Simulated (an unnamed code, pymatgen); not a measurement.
# Indexing a powder pattern

Radiation: Cu Kα (mean) X-rays, λ = 1.54184 Å. One phase. Its formula is CdPb2.

The pattern is calculated, not measured: kinematic powder X-ray diffraction, neutral independent atoms without anomalous dispersion, Lorentz-polarisation factor of an unpolarised beam without monochromator (pymatgen; no thermal factor). In this Laue class inequivalent planes fall at the same angle; a line is named by one strong member, which may differ between radiations. Listed are lines of intensity 0.5 or more between 0° and 90°.

```
2θ (°)      I
20.716    3.5
21.260   19.2
24.440   73.8
34.493  100.0
35.176   95.5
40.577    5.9
41.172    3.4
41.467    3.3
42.150    6.1
43.299   17.3
50.090   35.2
54.765    2.4
55.478    2.7
56.029   16.4
56.964   16.0
61.355   18.9
62.680   36.1
63.117   17.8
65.284    0.7
66.777    2.6
67.200    0.7
72.737   11.6
74.362   11.2
76.378    2.7
77.246    3.3
78.375    1.0
78.840    6.5
79.633    6.5
83.445   16.5
84.621   16.3
87.814    2.5
88.333    1.3
89.373    5.1
```

Find the lattice, the cell and the symmetry.

A cell with hexagonal axes accounts for every line: 1/d² = 4(h² + hk + k²)/(3a²) + l²/c². Least squares over the listed lines gives 4/(3a²) = 0.051210 and 1/c² = 0.006044 Å⁻².

```
2θ (°)  1/d² obs  hkl  1/d² calc
20.716   0.05439  003    0.05439
21.260   0.05726  101    0.05725
24.440   0.07538  012    0.07538
34.493   0.14790  104    0.14791
35.176   0.15363  110    0.15363
40.577   0.20231  015    0.20230
41.172   0.20802  113    0.20802
41.467   0.21088  021    0.21089
42.150   0.21757  006    0.21757
43.299   0.22901  202    0.22902
50.090   0.30154  024    0.30154
54.765   0.35593  205    0.35593
55.478   0.36452  211    0.36452
56.029   0.37120  116    0.37120
56.964   0.38265  122    0.38265
61.355   0.43800  018    0.43800
62.680   0.45518  214    0.45517
63.117   0.46089  300    0.46089
```

(The table shows the first 18 lines; the rest index alike.) Cell: a = 5.1026 Å, c = 12.8633 Å; volume 290.0 Å³.

All indices obey -h+k+l=3n, so the lattice is rhombohedrally centred (R). The space group sets no further condition on zones or rows. Absences alone leave R3, R-3, R32, R3m and R-3m; intensities must choose among them.

In the model, 3 formula units of CdPb2 fill the cell, 32.2 Å³ a site, density 9.05 g/cm³.

The structure behind the pattern is CdPb2 in R-3m (no. 166):

| site | atom | x | y | z |
| --- | --- | --- | --- | --- |
| 6c | Pb | 1/3 | 2/3 | 0.9132 |
| 3a | Cd | 0 | 0 | 0 |

A made-up structure: cell and coordinates come from a PBE relaxation of a made-up starting structure.

Measured cost of the runs behind these results (CdPb2), all on 4 threads of Arm Neoverse V1, shared host:

| program | run | level | atoms | k-mesh | cutoff | wall time |
| --- | --- | --- | --- | --- | --- | --- |
| pymatgen | X-ray powder pattern | – | – | – | – | 1.8 s |
| unnamed code | cell relaxation | PBE | 3 | 7×7×7 | 420 eV | 33 s |

[Logs are printed without paths, hosts, clocks, repeated set-up lines and the standing remarks that a program may print on its own settings, such as how far it seeks lower states.]

[A formula made up here can match a known compound.]
